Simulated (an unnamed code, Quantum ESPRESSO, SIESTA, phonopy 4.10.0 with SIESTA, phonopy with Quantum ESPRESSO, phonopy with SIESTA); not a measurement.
# Be2Ge (Fm-3m): phonons from several programs, part 2 of 2

Wanted: supercells of Be2Ge (Fm-3m) of one size, with several sources of forces.

Quantum ESPRESSO 7.5; DFT LDA, scalar-relativistic, plane waves, JTH PAW pseudopotentials (first level; the others are named where they enter).

So far, highest frequency (cm⁻¹): step 5 (force constants by phonopy, Quantum ESPRESSO LDA (own cell)) 546.

The structure was built from a prototype and need not be the compound's stable phase.

**7. Force constants by phonopy, SIESTA LDA TZP**

Level of this step: DFT LDA, numerical atomic orbitals (TZP), PseudoDojo norm-conserving pseudopotentials converted to PSML (phonopy 4.10.0 with SIESTA).

File phonons.py:

```python
import numpy as np
import phonopy

ph = phonopy.load('phonopy_disp.yaml', produce_fc=False, is_nac=False)
f = np.load('forces.npy')
ph.forces = f - f.mean(axis=1, keepdims=True)
ph.produce_force_constants()
ph.symmetrize_force_constants()
ph.run_mesh([2, 2, 2], is_gamma_center=True)
for q, w, x in zip(ph.mesh.qpoints, ph.mesh.weights, ph.mesh.frequencies):
    print('q', np.round(q, 4), 'weight', w, 'THz', np.round(x, 3))
ph.run_mesh([15, 15, 15], is_gamma_center=True)
ph.run_thermal_properties(temperatures=[100, 300], cutoff_frequency=0.05)
for t, F, S, C in zip(*ph.thermal_properties.thermal_properties):
    print(f'T {t:.0f} K  F {F:.3f} kJ/mol  S {S:.3f} J/K/mol  Cv {C:.3f} J/K/mol')
```

Command:

```console
$ python phonons.py
```

The log of the run:

```text
q [0. 0. 0.] weight 1 THz [-0.     0.     0.    11.285 11.285 11.285 11.475 11.475 11.475]
q [-0.5  0.   0. ] weight 4 THz [-2.017 -2.017  6.95  11.944 11.944 12.257 12.257 13.327 16.311]
q [-0.5 -0.5  0. ] weight 3 THz [-1.772 -1.772  7.721 10.941 10.941 12.865 12.865 12.942 16.759]
T 100 K  F 16.342 kJ/mol  S 18.581 J/K/mol  Cv 20.777 J/K/mol
T 300 K  F 8.256 kJ/mol  S 61.357 J/K/mol  Cv 56.663 J/K/mol
```

Worked out from the results:

| Property | Result |
| --- | --- |
| share of modes beyond 3i cm⁻¹ on the dense interpolated mesh | 0.0454 |
| lowest frequency on the path | -67.26 cm⁻¹ |
| highest optical zone-centre mode (no LO-TO term) | 382.8 cm⁻¹ |
| lowest optical zone-centre mode | 376.4 cm⁻¹ |
| lowest mode on the q mesh (acoustic ones at the zone centre apart) | -67.26 cm⁻¹ |

No LO-TO term; unit eigenvectors of the mass-weighted matrix. Modes at Γ, with each element's share of the kinetic energy:

```tsv
mode	frequency (cm⁻¹)	symmetry	Ge %	Be %
1	0.0	T1u	80	20
2	0.0	T1u	80	20
3	0.0	T1u	80	20
4	376.4	T2g	0	100
5	376.4	T2g	0	100
6	376.4	T2g	0	100
7	382.8	T1u	20	80
8	382.8	T1u	20	80
9	382.8	T1u	20	80
```

Frequencies (cm⁻¹) at each irreducible wavevector; negative means imaginary. Frequencies by wavevector:

```tsv
q (fractions)	star	mode 1	mode 2	mode 3	mode 4	mode 5	mode 6	mode 7	mode 8	mode 9
0 0 0	1	0	0	0	376.4	376.4	376.4	382.8	382.8	382.8
-0.5 0 0	4	-67.26	-67.26	231.8	398.4	398.4	408.8	408.8	444.5	544.1
-0.5 -0.5 0	3	-59.1	-59.1	257.5	365	365	429.1	429.1	431.7	559
```

Phonopy, no LO-TO term. The phonon branches at the labelled points (cm⁻¹):

```tsv
point	branch 1	branch 2	branch 3	branch 4	branch 5	branch 6	branch 7	branch 8	branch 9
Γ	0	0	0	376	376	376	383	383	383
halfway	46	46	194	349	349	410	431	431	479
X	-59	-59	258	365	365	429	429	432	559
halfway	-53	68	243	363	381	430	431	435	550
U	-35	148	216	358	399	434	437	449	526
jump to K	-35	148	216	358	399	434	437	449	526
halfway	38	110	174	359	369	409	419	462	465
Γ	0	0	0	376	376	376	383	383	383
halfway	12	12	178	372	372	396	408	408	479
L	-67	-67	232	398	398	409	409	444	544
halfway	28	133	209	376	381	420	443	472	510
W	110	164	164	388	410	410	421	493	497
halfway	66	72	229	375	383	425	428	448	541
X	-59	-59	258	365	365	429	429	432	559
```

The phonon branches as a text plot (rows in cm⁻¹):

```
    546 |         *******                       *****        ****
    520 |        *       ***                  **     **     *
    494 |       *           **               *         *****
    468 |     **          *******          **        **     *
    442 |    * ****************  **       *    ***********   ****
    415 |   *******            ******   ** *********************
    389 |*****         ********  ******************************
    363 | ****  *********************** *****                 ***
    337 |     **
    311 |
    285 |
    259 |          *****                                       **
    233 |        **     **                      *****        **
    207 |      **         **                 ***     **     *
    181 |     *           *******           *          *** *
    155 |    *               **  **        *           *****
    128 |                *     *   *      *           *     *
    102 |   *           *       **       *           *   *****
     76 |  *                      * *   *              **    *
     50 | * *****      *       **  * **             *         *
     24 | **     *          ***  ****** *****         *
     -2 |*                           ***
    -28 |         *   *  ***                 **    * *         *
    -54 |          ******                      ******           *
         Γ           X  U|K            Γ         L        W     X
```

The phonon density of states has structure finer than the step of the table below, so its rows give means over 20 cm⁻¹, whole bins alone (the curve runs from -76.6 to 585 cm⁻¹). Peaks (cm⁻¹: height): Be 381.0: 0.0530, 430.9: 0.0418, 509.9: 0.0192; Ge -35.0: 0.00742, 52.4: 0.0146, 89.8: 0.00903, 127.2: 0.00902, 202.1: 0.0201, 430.9: 0.00813.

Phonopy on the run's constants, 19x19x19 mesh, Gaussian sigma 4.7 cm-1. Table of phonon density of states by wavenumber; means over each step; values in 1/cm⁻¹/cell:

```tsv
wavenumber (cm⁻¹)	Be	Ge
-60	8.2e-4	0.00275
-40	0.00192	0.00677
-20	0.00148	0.00548
0	4.3e-4	0.00166
20	0.00169	0.00685
40	0.00304	0.0128
60	0.00258	0.0110
80	0.00160	0.00758
100	0.00162	0.00793
120	0.00139	0.00742
140	0.00129	0.00743
160	0.00110	0.00693
180	0.00112	0.00788
200	0.00250	0.0179
220	0.00137	0.0115
240	2.4e-4	0.00319
260	1.4e-5	4.9e-4
280	0	7.0e-7
300	0	0
320	0	0
340	0.00185	1.5e-5
360	0.0373	5.7e-4
380	0.0514	0.00174
400	0.0322	0.00300
420	0.0370	0.00688
440	0.0371	0.00639
460	0.0262	0.00343
480	0.0150	0.00142
500	0.0162	4.8e-4
520	0.0145	2.6e-4
540	0.00608	6.4e-5
560	9.4e-4	4.6e-6
```

The thermal lines of the log leave the imaginary modes out and are not taken as results.

The highest mode goes from 546 cm⁻¹ in the first level to 559 cm⁻¹ in the same cell.

**8. Side by side: Quantum ESPRESSO LDA JTH PAW 50 (own cell) and SIESTA LDA TZP**

Modes are matched by rank at each shared wavevector, so modes of unlike symmetry can be paired where their order differs.

Worked out from the results:

- root-mean-square difference: 14.19 cm⁻¹
- largest difference: 28.34 cm⁻¹
- root-mean-square difference on the path: 12.5 cm⁻¹
- largest difference on the path: 65.3 cm⁻¹

The 12 of 24 modes that differ most. Frequencies side by side:

```tsv
q (reciprocal lattice)	mode	Quantum ESPRESSO LDA JTH PAW 50 (own cell) (cm⁻¹)	SIESTA LDA TZP (cm⁻¹)
0 0 0	7	401.7	382.8
0 0 0	8	401.7	382.8
0 0 0	9	401.7	382.8
-0.5 0 0	1	-39.86	-67.26
-0.5 0 0	2	-39.86	-67.26
-0.5 0 0	3	210.2	231.8
-0.5 0 0	6	421.9	408.8
-0.5 0 0	7	421.9	408.8
-0.5 -0.5 0	3	229.2	257.5
-0.5 -0.5 0	4	374.4	365
-0.5 -0.5 0	5	374.4	365
-0.5 -0.5 0	9	546.1	559
```

Lines: Quantum ESPRESSO LDA JTH PAW 50 (own cell). The phonon branches at the labelled points (cm⁻¹):

```tsv
point	branch 1	branch 2	branch 3	branch 4	branch 5	branch 6	branch 7	branch 8	branch 9
Γ	0	0	0	386	386	386	402	402	402
halfway	53	53	176	360	360	418	439	439	480
X	-60	-60	229	374	374	429	429	438	546
halfway	-54	57	218	373	388	431	434	437	538
U	-35	132	194	369	404	435	444	448	517
K	-35	132	194	369	404	435	444	448	517
halfway	42	107	161	371	380	409	428	469	471
Γ	0	0	0	386	386	386	402	402	402
halfway	34	34	165	380	380	401	422	422	485
L	-40	-40	210	400	400	422	422	445	542
halfway	40	123	189	384	390	424	448	468	509
W	99	149	149	395	412	412	430	489	490
halfway	57	62	206	384	389	425	435	446	530
X	-60	-60	229	374	374	429	429	438	546
```

The same for SIESTA LDA TZP:

```tsv
point	branch 1	branch 2	branch 3	branch 4	branch 5	branch 6	branch 7	branch 8	branch 9
Γ	0	0	0	376	376	376	383	383	383
X	-59	-59	258	365	365	429	429	432	559
U	-35	148	216	358	399	434	437	449	526
K	-35	148	216	358	399	434	437	449	526
Γ	0	0	0	376	376	376	383	383	383
L	-67	-67	232	398	398	409	409	444	544
W	110	164	164	388	410	410	421	493	497
X	-59	-59	258	365	365	429	429	432	559
```

The first set of phonon branches as a text plot (rows in cm⁻¹):

```
    546 |          *****                        ****          ***
    520 |        **     **                    **    ***     **
    494 |       *         *****             **         *****
    468 |     **            ******         *         ***    *
    442 |    *******************  **     **    ******************
    415 | *******        ***   ******** ************************
    389 |****         ***   ************************************
    363 |  *************************                            *
    337 |
    311 |
    285 |
    259 |
    233 |          ****                                        **
    207 |        **    ***                     *******       **
    181 |      **         ******             **       **    *
    155 |     *           ****  **         **           ****
    128 |    *           *    **  *       *           **   *
    102 |   *                   *  *     *           *    ***
     76 |  *            *        ** *   *           *  ***  **
     50 |   *****      *      **** * **               *       *
     24 | **     *          **    ***** *******    * *
     -2 |*                           ***
    -28 |         *      ***                   ******          *
    -54 |          ******                                       *
         Γ           X   K             Γ         L        W     X
```

Differences on the mesh leave out the acoustic modes at Γ and count each listed wavevector once.

The largest difference on the solved modes is 28.3 cm⁻¹, 5.2 % of the first level's highest frequency, between 229 and 258 cm⁻¹ as paired by rank; along the path, away from Γ and branch by branch, the interpolated bands part by up to 65 cm⁻¹.

**9. All levels side by side**

Results are set side by side.

No LO-TO term in any row. Ladder, by row:

```tsv
level	volume (Å³/atom)	highest (cm⁻¹)	mean of the real modes (cm⁻¹)	deepest imaginary point, path included (cm⁻¹; 0: none)	zero-point energy (eV/cell)	supercell
Quantum ESPRESSO LDA JTH PAW 50 (own cell)	12.23	546.1	329.4	-60.3	–	2x2x2
SIESTA LDA TZP	12.23	559	334.9	-67.3	–	2x2x2
```

The highest mode spans 546.1 to 559.0 cm⁻¹ over the rows.

**10. Summary of results**

```json
{
  "space group after relaxation": "Fm-3m",
  "highest optical zone-centre mode (no LO-TO term) (first level)": "401.7 cm⁻¹",
  "lowest mode on the q mesh (acoustic ones at the zone centre apart) (first level)": "-60.3 cm⁻¹",
  "highest frequency, Quantum ESPRESSO LDA JTH PAW 50 (own cell)": "546.1 cm⁻¹",
  "highest frequency, SIESTA LDA TZP": "559 cm⁻¹"
}
```

**Reading.** In the first level's cell, SIESTA LDA TZP misses Quantum ESPRESSO LDA JTH PAW 50 by 2.6 % of its highest frequency (root mean square). With Quantum ESPRESSO LDA, Be2Ge is unstable, with a mode at 60i cm⁻¹, and its spectrum reaches 546 cm⁻¹. Imaginary modes count as negative numbers here; near zero a small change of the force constants moves a frequency far, so these shares overstate differences in soft modes and another measure could rank the levels otherwise. Where modes are paired by rank, a crossing of modes can hide larger changes than these shares show. These are harmonic frequencies at zero temperature: anharmonic shifts and linewidths and thermal expansion are left out. In a metal the frequencies hang on the k mesh and the smearing, most of all near Kohn anomalies. The unnamed code's run uses PAW files made for PBE under another functional. The q mesh stands for a supercell only 7.5 Å across, so branches between the solved wavevectors are rough. The structure is a hypothetical one, built on a prototype. The electrons are smeared by 0.1 eV in the forces, which acts like an electron temperature; in a metal or semimetal, modes can move by several per cent with it and with the k mesh.

Measured cost of this study's runs, whether or not they are used above (LDA, Be2Ge), all on 8 threads of Arm Neoverse V1, shared host:

| program | run | atoms | k-mesh | cutoff | basis | supercell | wall time |
| --- | --- | --- | --- | --- | --- | --- | --- |
| unnamed code | SCF | 3 | 6×6×6 | 420 eV | – | – | 0.32 s |

[Host names and launcher messages were left out of these logs when they were recorded.]

[Logs are printed without paths, hosts, clocks, repeated set-up lines and the standing remarks that a program may print on its own settings, such as how far it seeks lower states.]

[Hosts, paths, dates, database ids (printed as entryN), source tags and the programs' standing remarks are cut or masked in the printed files.]
